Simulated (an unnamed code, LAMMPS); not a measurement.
# Liquid (Li,K)Br at 1100 K (70 atoms): cost and accuracy of settings, part 2 of 3

Aim: see how far forces, energy, pressure and gap of liquid (Li,K)Br at 1100 K (70 atoms) move when the settings change, and what each change costs. A setting counts as converged where the r.m.s. difference of forces stays under 1 % of the r.m.s. force.

unnamed code; Kohn-Sham DFT, PBE, PAW (set soft_2), plane waves.

The cell: 21 Li, 14 K and 35 Br. The starting topology of bonds comes from the classical model. The ion parameters were fitted for water, not for melts. Only the Γ point is sampled in the main run, in a cell whose shortest periodic width is 14 Å.

So far. Step 4 (Functional RPBE): Forces differ from the reference by 32 meV/Å r.m.s., 12 % of their size; the pressure by +0.88 GPa and the gap by +0.19 eV. Step 5 (Cutoff 600 eV): Forces differ from the reference by 0.047 meV/Å r.m.s., 0.018 % of their size, well within a tolerance of 1 %; the energy by -0.4 meV/atom. It took 20 s and 7 cycles; the reference's time can't be set against it, since the two runs asked for unlike analyses.

**6. K-mesh 2×2×2**

A denser mesh tests the sampling of the Brillouin zone.

File input.yaml:

```yaml
crystal:
  lattice:
    - [13.5994, 0.0, 0.0]
    - [0.0, 13.5994, 0.0]
    - [0.0, 0.0, 13.5994]
  atoms:
    [... the 70 atom lines of step 3 ...]
kpoints:
  mp_grid: { grid: [2, 2, 2] }
hamiltonian:
  xc: pbe
scf:
  occupations: { method: fermi_dirac, width: 0.025 }
output:
  forces: true
  stress: true
  populations: true
  dos:
    method: { smearing: { sigma: 0.15 } }
    de: 0.1
    projected: { site_lists: { Br: [Br], K: [K], Li: [Li] } }
  eigenvalues: true
```

The run is started by

```
$ dft run input.yaml --threads 8 --pin off --max-ram 15872MiB --backend cpu --events-out ev --progress --plain --runs-dir out
```

The program printed:

```text
[...]
Crystal: 70 atoms, lattice volume = 2515.123 Å³
Basis set: ecut = 420 eV, 49173 PW (Γ), exchange–correlation on 192×192×192 points (8 copies of the dense FFT grid, shifted against one another)
Bands: 287, of which v1, the nominal top of the filled ones, is band 217 counted from 1 (216 counted from 0)
Symmetry: 1 space group operations
[...]
k-points: 8
[...]
SCF iter   1: F=—  HF=-123342.551061 eV  |F-HF|=—  |Δ(HF+E_count)|=         —  Δρ=6.48e-4  dr2=4.08e-2  ethr=1.77e-3  ⟨swp⟩=7.8  Hψ=11571  notcnv=0  defer=240
[...]
SCF iter   6: F=—  HF=-123342.548857 eV  |F-HF|=—  |Δ(HF+E_count)|=   5.06e-6  Δρ=2.76e-6  dr2=2.83e-7  ethr=1.08e-9  ⟨swp⟩=2.0  Hψ=3275  notcnv=0  defer=510
SCF iter   7: F=-123342.548857 eV  HF=-123342.548857 eV  |F-HF|=6.16e-9  |Δ(HF+E_count)|=   2.86e-7  Δρ=9.03e-7  dr2=3.45e-8  ethr=2.30e-11  ⟨swp⟩=19.6  Hψ=14737  notcnv=0
SCF 1 converged in 7 iterations: F = -123342.548857 eV  dr2 = 3.45e-8
[...]
SCF converged after 7 iterations
Free energy (F): -123342.548857 eV
[...]
Internal energy: -123342.548857 eV  (E = F + TS)
E sigma→0 (E₀):  -123342.548857 eV
Fermi energy:    2.010944 eV
[...]
Σ components = -123342.548857   (vs F -123342.548857, Δ=0.00e0)
--- Forces (eV/Å), atoms counted from 1 ---
  atom   1  Li    -0.08969848    -0.03156772     0.08153866
  atom   2  Li    -0.19589565     0.32348710    -0.11646151
  atom   3  Li     0.66849842    -0.18788576    -0.48985037
  atom   4  Li    -0.17254582     0.23624789     0.44258485
[...]
atom  70  Br    -0.44907572     0.00351045     0.02487034
  max |Σ_I F_I| component: 7.79e-5 eV/Å
--- Stress (GPa, compression-positive) ---
       -0.640587       0.080569       0.187688
        0.080570      -0.452562       0.106007
        0.187688       0.106007      -0.494710
  P = ⅓ Tr σ = -0.5293 GPa (-5.293 kbar)
--- Band table (eV; the first three rows and the last of 8) ---
[...]
--- Löwdin populations: 70 sites ---
  site symbol       q [e]
     0     Li      2.3546
     1     Li      2.3633
     2     Li      2.3599
[...]
69     Br      7.5983
  spilling = 0.004892 (of n_electrons = 434.000000)
```

The job ended after 1.9 min (8 threads of Arm Neoverse V2, shared host; peak memory 12 GiB).

The program notes that it cut back its work space to fit the memory limit.

Forces differ from the reference by 1.3 meV/Å r.m.s., 0.49 % of their size, within a tolerance of 1 %; the energy by -0.69 meV/atom. It took 1.9 min and 7 cycles; the reference's time can't be set against it, since the two runs asked for unlike analyses.

**7. Functional HSE06**

HSE06 mixes in a quarter of exact exchange at short range, which counters self-interaction, at a higher cost.

This step: Kohn-Sham DFT, HSE06, PAW (set soft_2), plane waves (unnamed code).

input.yaml, as its differences from that of step 6:

```diff
@@ -8,5 +8,5 @@
 kpoints:
-  mp_grid: { grid: [2, 2, 2] }
+  mp_grid: { grid: [1, 1, 1] }
 hamiltonian:
-  xc: pbe
+  xc: hse06
 scf:
```

The program printed:

```text
Warning: output.stress: scf.convergence.dr2_threshold = 1e-7 eV (the SCF's general default) is looser than the 1.6e-9 eV advised for a printed stress (1e-10 eV for each atom of the cell: 70, of which 16 are counted). What an SCF threshold leaves in a stress goes as its square root, and in the free energy as the threshold itself, and one threshold admits the most on a small cell: [...]
Warning: output.stress: scf.exx.energy_threshold = 1e-6 eV is looser than the 1.6e-7 eV advised for a stress under a hybrid functional (1e-8 eV for each atom of the cell: 70, of which 16 are counted). Every SCF of the exchange loop can meet its threshold on dr2 while the loop round them stops early: [...]
[...]
Crystal: 70 atoms, lattice volume = 2515.123 Å³
Basis set: ecut = 420 eV, 49173 PW (Γ), exchange–correlation on 192×192×192 points (8 copies of the dense FFT grid, shifted against one another)
Bands: 287, of which v1, the nominal top of the filled ones, is band 217 counted from 1 (216 counted from 0)
Symmetry: 1 space group operations
[...]
k-points: 1
[...]
SCF iter   1: F=—  HF=-123342.349925 eV  |F-HF|=—  |Δ(HF+E_count)|=         —  Δρ=1.30e-3  dr2=8.80e-2  ethr=1.77e-3  ⟨swp⟩=16.0  Hψ=1660  notcnv=0
[...]
SCF iter   4: F=-123342.350521 eV  HF=-123342.350505 eV  |F-HF|=1.66e-5  |Δ(HF+E_count)|=   3.63e-4  Δρ=7.71e-5  dr2=2.27e-4  ethr=2.25e-7  ⟨swp⟩=4.0  Hψ=678  notcnv=0  defer=6
SCF 1 stopped early in 4 iterations: F = -123342.350521 eV  dr2 = 2.27e-4
[...]
Exchange kernel: α = 0.2500, screened, ω = 0.2079 Å⁻¹, Wigner–Seitz truncation, v(0) = 1011.5883 eV·Å³, q-mesh 1×1×1, nearest image of the exchange supercell L = 13.60 Å, pair-density grid 60×60×60, without the augmentation charges, whose exchange is taken in its separable form (sized by the pseudopotential files, 90×90×90 at the most)
Frozen-core exchange: fock
SCF iter   1: F=—  HF=-123426.230246 eV  |F-HF|=—  |Δ(HF+E_count)|=         —  Δρ=2.64e-3  dr2=1.69e-1  ethr=5.23e-7  ⟨swp⟩=16.0  Hψ=1966  notcnv=0
[...]
SCF iter   5: F=—  HF=-123426.230581 eV  |F-HF|=—  |Δ(HF+E_count)|=   5.39e-4  Δρ=2.81e-5  dr2=4.93e-5  ethr=8.70e-9  ⟨swp⟩=6.0  Hψ=996  notcnv=0  defer=3
SCF iter   6: F=-123426.230569 eV  HF=-123426.230571 eV  |F-HF|=1.85e-6  |Δ(HF+E_count)|=   9.88e-6  Δρ=9.11e-6  dr2=2.61e-6  ethr=8.70e-9  ⟨swp⟩=4.0  Hψ=622  notcnv=0  defer=2
SCF 2 stopped early in 6 iterations: F = -123426.230569 eV  dr2 = 2.61e-6
  Residual-converged pass: ⟨swp⟩=4.0  Hψ=825  notcnv=0  max |occ|·‖R‖ = 3.5e-6 eV (tolerance 6.7e-6 eV)  dr2=2.63e-6  dr2_onsite=1.04e-7  max |Δocc| = 0.0e0
[...]
hybrid outer 1: dexx = +7.555e-2 eV, tail = 1.14e-4 eV
[...]
Frozen-core exchange: fock
SCF iter   1: F=—  HF=-123426.235626 eV  |F-HF|=—  |Δ(HF+E_count)|=         —  Δρ=1.83e-5  dr2=3.90e-6  ethr=1.31e-7  ⟨swp⟩=17.0  Hψ=1008  notcnv=0
[...]
SCF iter   4: F=-123426.235627 eV  HF=-123426.235627 eV  |F-HF|=4.29e-9  |Δ(HF+E_count)|=   3.10e-8  Δρ=4.46e-7  dr2=6.88e-9  ethr=2.91e-11  ⟨swp⟩=6.0  Hψ=708  notcnv=0  defer=15
SCF 3 converged in 4 iterations: F = -123426.235627 eV  dr2 = 6.88e-9
[...]
hybrid outer 2: dexx = +1.707e-6 eV, tail = 3.80e-8 eV, Δε = 1.29e-3 eV (about 2.13e-5 eV left of the loop's levels), ΔF = 2.22e-3 eV/Å (tail 5.86e-4)
hybrid SCF converged: 2 outer / 10 inner (+4 warm-up), last move |dexx| = 1.71e-6 eV, tail = 3.80e-8 eV
Stability not checked: this state was not tested for a lower state beside it, because the functional holds exact exchange (a hybrid, or Hartree-Fock), whose exchange loop this test does not read (fock_operator; see scf.lower_state_search)
Free energy (F): -123426.235628 eV
Frozen-core exchange: fock
[...]
Internal energy: -123426.235628 eV  (E = F + TS)
E sigma→0 (E₀):  -123426.235628 eV
Fermi energy:    1.719080 eV
[...]
Σ components = -123426.235628   (vs F -123426.235628, Δ=1.46e-11)
--- Forces (eV/Å), atoms counted from 1 ---
  atom   1  Li    -0.10022911    -0.04258948     0.08853744
  atom   2  Li    -0.20001618     0.32835614    -0.11576752
  atom   3  Li     0.67008573    -0.20803728    -0.51473510
  atom   4  Li    -0.14856161     0.23443437     0.44053732
[...]
atom  70  Br    -0.43098578    -0.00741513     0.00823618
  max |Σ_I F_I| component: 5.06e-5 eV/Å
--- Stress (GPa, compression-positive) ---
       -0.838467       0.086964       0.196832
        0.086965      -0.650173       0.102920
        0.196831       0.102920      -0.707086
  P = ⅓ Tr σ = -0.7319 GPa (-7.319 kbar)
--- Band table (eV) ---
[...]
--- Löwdin populations: 70 sites ---
  site symbol       q [e]
     0     Li      2.3441
     1     Li      2.3529
     2     Li      2.3513
[...]
69     Br      7.6155
  spilling = 0.004418 (of n_electrons = 434.000000)
```

It took 2.4 min on 8 threads; peak memory 5.4 GiB; 18 min of CPU time.

The program notes that the exchange threshold is loose for the stress and the SCF threshold is loose for the stress.

Forces differ from the reference by 16 meV/Å r.m.s., 6.0 % of their size; the pressure by -0.21 GPa and the gap by +1.1 eV. It took 2.4 min and 14 cycles; the reference's time can't be set against it, since the two runs asked for unlike analyses.

Numbers from this run:

```yaml
free_energy: -123426.2356 eV
free_energy_per_atom: -1763.2319 eV/atom
scf_cycles: 14
pressure: -0.7319 GPa
r_m_s_force_component: 0.2707 eV/Å
longest_force: 0.9611 eV/Å
fermi_energy: 1.719 eV
spacing_of_highest_filled_and_lowest_empty_level: 3.976 eV
spilling_of_the_projection: 0.004418
```

Length of the force by element:

| element | coordination | atoms | mean length of the force (eV/Å) | spread | least | most |
| --- | --- | --- | --- | --- | --- | --- |
| Br | all | 35 | 0.452 | 0.187 | 0.114 | 0.961 |
| K | all | 14 | 0.358 | 0.172 | 0.161 | 0.780 |
| Li | all | 21 | 0.435 | 0.200 | 0.140 | 0.870 |

Löwdin charges by element (they lack the spilled electrons, 0.027 e an atom on average):

| element | coordination | atoms | mean charge (e) | spread | least | most |
| --- | --- | --- | --- | --- | --- | --- |
| Br | all | 35 | -0.650 | 0.0229 | -0.698 | -0.609 |
| K | all | 14 | 0.764 | 0.0157 | 0.727 | 0.786 |
| Li | all | 21 | 0.665 | 0.0215 | 0.632 | 0.718 |

States in the cell by windows of 1 eV, zero at the Fermi level; the larger projections on atomic orbitals stand beside the total:

| from (eV) | to (eV) | total | Br p | Li s | K s | Br s | K p |
| --- | --- | --- | --- | --- | --- | --- | --- |
| -18 | -17 | 8.4 | 0.0 | 0.5 | 0.2 | 7.0 | 0.7 |
| -17 | -16 | 72.3 | 0.1 | 2.1 | 0.9 | 39.0 | 30.1 |
| -16 | -15 | 69.2 | 0.2 | 0.6 | 0.3 | 18.7 | 49.4 |
| -15 | -14 | 4.1 | 0.0 | 0.0 | 0.0 | 0.7 | 3.4 |
| -14 | -6 | 0.0 | 0.0 | 0.0 | 0.0 | 0.0 | 0.0 |
| -6 | -5 | 5.5 | 4.9 | 0.4 | 0.0 | 0.0 | 0.0 |
| -5 | -4 | 64.0 | 59.7 | 2.4 | 0.9 | 0.2 | 0.1 |
| -4 | -3 | 95.7 | 92.8 | 1.0 | 0.8 | 0.2 | 0.1 |
| -3 | -2 | 43.9 | 43.0 | 0.2 | 0.2 | 0.1 | 0.0 |
| -2 | -1 | 0.9 | 0.9 | 0.0 | 0.0 | 0.0 | 0.0 |
| -1 | 1 | 0.0 | 0.0 | 0.0 | 0.0 | 0.0 | 0.0 |
| 1 | 2 | 1.4 | 0.0 | 0.4 | 0.7 | 0.2 | 0.0 |
| 2 | 3 | 3.4 | 0.2 | 0.7 | 1.7 | 0.3 | 0.0 |
| 3 | 4 | 24.8 | 1.5 | 5.7 | 8.4 | 1.3 | 0.0 |
| 4 | 5 | 44.9 | 1.4 | 7.7 | 5.9 | 1.0 | 0.0 |

The stored curve holds about 364 of the 434 electrons; the rest, give or take the few that broadening carries across the Fermi level, lie in deeper levels below its range.

The levels nearest the highest filled one (over half full), pooled over k-points and spins:

| level less the highest filled one (eV) | occupation |
| --- | --- |
| -0.408 | 2 |
| -0.363 | 2 |
| -0.312 | 2 |
| -0.251 | 2 |
| -0.163 | 2 |
| 0 | 2 |
| 3.98 | 0 |
| 4.97 | 0 |
| 5.02 | 0 |
| 5.15 | 0 |
| 5.25 | 0 |
| 5.38 | 0 |

**8. Own harder PAW set (780 eV)**

Another set of potentials is tried, to see how much of the result hangs on them. The valence count goes from 434 to 784 electrons, so the frozen core changes too. Besides, the cutoff goes from 420 to 780 eV.

This step: Kohn-Sham DFT, PBE, PAW (dft set), plane waves (unnamed code).

input.yaml, the sections that differ from step 7:

```yaml
hamiltonian:
  xc: pbe
  pseudopotentials: { kind: paw, source: dft }
output:
  forces: true
  stress: true
  populations: intrinsic
  dos:
    method: { smearing: { sigma: 0.08 } }
    de: 0.1
    projected: { site_lists: { Br: [Br], K: [K], Li: [Li] } }
  eigenvalues: true
# crystal, kpoints, scf: as in step 7
```

The program printed:

```text
[...]
Crystal: 70 atoms, lattice volume = 2515.123 Å³
Basis set: ecut = 780 eV, 124289 PW (Γ), exchange–correlation on 250×250×250 points (8 copies of the dense FFT grid, shifted against one another)
Bands: 471, of which v1, the nominal top of the filled ones, is band 392 counted from 1 (391 counted from 0)
Symmetry: 1 space group operations
[...]
k-points: 1
[...]
SCF iter   1: F=—  HF=-240755.991381 eV  |F-HF|=—  |Δ(HF+E_count)|=         —  Δρ=4.46e-2  dr2=8.64e1  ethr=3.10e-3  ⟨swp⟩=8.0  Hψ=2132  notcnv=0  defer=43
[...]
SCF iter  11: F=—  HF=-240722.596587 eV  |F-HF|=—  |Δ(HF+E_count)|=   2.73e-6  Δρ=1.85e-6  dr2=2.29e-7  ethr=2.86e-10  ⟨swp⟩=2.0  Hψ=641  notcnv=0  defer=71
SCF iter  12: F=-240722.596588 eV  HF=-240722.596588 eV  |F-HF|=9.78e-9  |Δ(HF+E_count)|=   2.37e-7  Δρ=6.96e-7  dr2=2.94e-8  ethr=1.28e-11  ⟨swp⟩=18.0  Hψ=2924  notcnv=0
SCF 1 converged in 12 iterations: F = -240722.596588 eV  dr2 = 2.94e-8
[...]
SCF converged after 12 iterations
Free energy (F): -240722.596588 eV
[...]
Internal energy: -240722.596588 eV  (E = F + TS)
E sigma→0 (E₀):  -240722.596588 eV
Fermi energy:    2.950432 eV
[...]
Σ components = -240722.596588   (vs F -240722.596588, Δ=0.00e0)
--- Forces (eV/Å), atoms counted from 1 ---
  atom   1  Li    -0.09000733    -0.03135846     0.08141829
  atom   2  Li    -0.19627068     0.32288060    -0.11628867
  atom   3  Li     0.66869556    -0.18897507    -0.49078559
  atom   4  Li    -0.17238118     0.23684007     0.44250941
[...]
atom  70  Br    -0.44728336     0.00279000     0.02498367
  max |Σ_I F_I| component: 2.63e-5 eV/Å
--- Stress (GPa, compression-positive) ---
       -0.625770       0.080781       0.187655
        0.080781      -0.444008       0.106875
        0.187655       0.106875      -0.490612
  P = ⅓ Tr σ = -0.5201 GPa (-5.201 kbar)
--- Band table (eV) ---
[...]
--- intrinsic populations: 70 sites ---
  site symbol       q [e]
     0     Li      2.2991
     1     Li      2.3033
     2     Li      2.3004
[...]
69     Br     17.7137
  spilling = 0.000000 (of n_electrons = 784.000000)
```

Elapsed: 61 s, on 8 threads; peak memory 7.5 GiB; 7.9 min of CPU time.

Keys that differ from the reference: hamiltonian.pseudopotentials.kind = "paw" and hamiltonian.pseudopotentials.source = "dft".

Forces differ from the reference by 0.39 meV/Å r.m.s., 0.15 % of their size. It took 61 s and 12 cycles; the reference's time can't be set against it, since the two runs asked for unlike analyses.

**9. Functional BLYP**

BLYP pairs Becke exchange with LYP correlation, a common choice for molecules and liquids; it tends to underbind solids.

This step: Kohn-Sham DFT, BLYP, PAW (set soft_2), plane waves (unnamed code).

input.yaml, the sections that differ from step 8:

```yaml
hamiltonian:
  xc: blyp
output:
  forces: true
  stress: true
  populations: true
  dos:
    method: { smearing: { sigma: 0.15 } }
    de: 0.1
    projected: { site_lists: { Br: [Br], K: [K], Li: [Li] } }
  eigenvalues: true
# crystal, kpoints, scf: as in step 8
```

The program printed:

```text
[...]
Crystal: 70 atoms, lattice volume = 2515.123 Å³
Basis set: ecut = 420 eV, 49173 PW (Γ), exchange–correlation on 192×192×192 points (8 copies of the dense FFT grid, shifted against one another)
Bands: 287, of which v1, the nominal top of the filled ones, is band 217 counted from 1 (216 counted from 0)
Symmetry: 1 space group operations
[...]
k-points: 1
[...]
SCF iter   1: F=—  HF=-123842.726177 eV  |F-HF|=—  |Δ(HF+E_count)|=         —  Δρ=3.04e-3  dr2=2.15e-1  ethr=1.77e-3  ⟨swp⟩=7.0  Hψ=1368  notcnv=0  defer=61
[...]
SCF iter   6: F=—  HF=-123842.657804 eV  |F-HF|=—  |Δ(HF+E_count)|=   3.65e-5  Δρ=3.78e-6  dr2=4.41e-7  ethr=2.13e-9  ⟨swp⟩=2.0  Hψ=501  notcnv=0  defer=62
SCF iter   7: F=-123842.657804 eV  HF=-123842.657804 eV  |F-HF|=4.99e-8  |Δ(HF+E_count)|=   3.77e-7  Δρ=9.55e-7  dr2=3.82e-8  ethr=2.30e-11  ⟨swp⟩=19.0  Hψ=1978  notcnv=0
SCF 1 converged in 7 iterations: F = -123842.657804 eV  dr2 = 3.82e-8
[...]
SCF converged after 7 iterations
Free energy (F): -123842.657804 eV
[...]
Internal energy: -123842.657804 eV  (E = F + TS)
E sigma→0 (E₀):  -123842.657804 eV
Fermi energy:    2.272770 eV
[...]
Σ components = -123842.657804   (vs F -123842.657804, Δ=0.00e0)
--- Forces (eV/Å), atoms counted from 1 ---
  atom   1  Li    -0.08359827    -0.03813510     0.07659799
  atom   2  Li    -0.21164565     0.32622079    -0.12285216
  atom   3  Li     0.67578523    -0.18667751    -0.48968239
  atom   4  Li    -0.17135107     0.23520083     0.43938752
[...]
atom  70  Br    -0.48329781     0.02178578     0.03120320
  max |Σ_I F_I| component: 1.07e-4 eV/Å
--- Stress (GPa, compression-positive) ---
       -0.028196       0.076391       0.192072
        0.076389       0.144706       0.102647
        0.192072       0.102647       0.129021
  P = ⅓ Tr σ = 0.0818 GPa (0.818 kbar)
--- Band table (eV) ---
[...]
--- Löwdin populations: 70 sites ---
  site symbol       q [e]
     0     Li      2.3507
     1     Li      2.3576
     2     Li      2.3569
[...]
69     Br      7.6031
  spilling = 0.004873 (of n_electrons = 434.000000)
```

Run time: 12 s. Hardware: 8 threads; peak memory 2.4 GiB.

Forces differ from the reference by 21 meV/Å r.m.s., 8.1 % of their size; the pressure by +0.60 GPa.

**10. Another setting: accuracy = "medium" and hamiltonian.xc = "pbesol"**

PBEsol restores the gradient expansion of exchange for slowly varying densities and usually gives shorter bonds in solids than PBE. Changed here: accuracy = "medium" and hamiltonian.xc = "pbesol".

This step: Kohn-Sham DFT, PBEsol, PAW (set soft_2), plane waves (unnamed code).

input.yaml, as its differences from that of step 9:

```diff
@@ -10,3 +10,3 @@
 hamiltonian:
-  xc: blyp
+  xc: pbesol
 scf:
@@ -18,3 +18,3 @@
   dos:
-    method: { smearing: { sigma: 0.15 } }
+    method: { smearing: { sigma: 0.1 } }
     de: 0.1
@@ -22 +22,2 @@
   eigenvalues: true
+accuracy: medium
```

The program printed:

```text
[...]
Crystal: 70 atoms, lattice volume = 2515.123 Å³
Basis set: ecut = 420 eV, 49173 PW (Γ), exchange–correlation on 192×192×192 points (8 copies of the dense FFT grid, shifted against one another)
Bands: 287, of which v1, the nominal top of the filled ones, is band 217 counted from 1 (216 counted from 0)
Symmetry: 1 space group operations
[...]
k-points: 1
[...]
SCF iter   1: F=—  HF=-121364.777053 eV  |F-HF|=—  |Δ(HF+E_count)|=         —  Δρ=1.51e-3  dr2=8.25e-2  ethr=1.77e-3  ⟨swp⟩=7.0  Hψ=1371  notcnv=0  defer=61
[...]
SCF iter   6: F=—  HF=-121364.754763 eV  |F-HF|=—  |Δ(HF+E_count)|=   3.98e-6  Δρ=3.62e-6  dr2=6.26e-7  ethr=1.48e-9  ⟨swp⟩=2.0  Hψ=441  notcnv=0  defer=62
SCF iter   7: F=-121364.754765 eV  HF=-121364.754765 eV  |F-HF|=5.48e-8  |Δ(HF+E_count)|=   1.18e-6  Δρ=1.11e-6  dr2=5.82e-8  ethr=2.30e-11  ⟨swp⟩=22.0  Hψ=1963  notcnv=0
SCF 1 converged in 7 iterations: F = -121364.754765 eV  dr2 = 5.82e-8
[...]
SCF converged after 7 iterations
Free energy (F): -121364.754765 eV
[...]
Internal energy: -121364.754765 eV  (E = F + TS)
E sigma→0 (E₀):  -121364.754765 eV
Fermi energy:    1.887582 eV
[...]
Σ components = -121364.754765   (vs F -121364.754765, Δ=0.00e0)
--- Forces (eV/Å), atoms counted from 1 ---
  atom   1  Li    -0.09563814    -0.02877935     0.08644666
  atom   2  Li    -0.18586071     0.31485330    -0.11337121
  atom   3  Li     0.65904783    -0.19296092    -0.49112866
  atom   4  Li    -0.16571651     0.23206570     0.43867894
[...]
atom  70  Br    -0.39383581    -0.02219230     0.02750869
  max |Σ_I F_I| component: 8.87e-5 eV/Å
--- Stress (GPa, compression-positive) ---
       -1.236343       0.087154       0.183464
        0.087155      -1.037641       0.103261
        0.183464       0.103261      -1.139279
  P = ⅓ Tr σ = -1.1378 GPa (-11.378 kbar)
--- Band table (eV) ---
[...]
--- Löwdin populations: 70 sites ---
  site symbol       q [e]
     0     Li      2.3591
     1     Li      2.3669
     2     Li      2.3639
[...]
69     Br      7.5937
  spilling = 0.005065 (of n_electrons = 434.000000)
```

Run time: 12 s. Hardware: 8 threads; peak memory 2.4 GiB.

Forces differ from the reference by 31 meV/Å r.m.s., 12 % of their size; the pressure by -0.62 GPa and the gap by -0.043 eV.

(Continued in part 3 of 3.)

[Logs are printed without paths, hosts, clocks, repeated set-up lines and the standing remarks that a program may print on its own settings, such as how far it seeks lower states.]

[Hosts, paths, dates, database ids (printed as entryN), source tags and the programs' standing remarks are cut or masked in the printed files.]
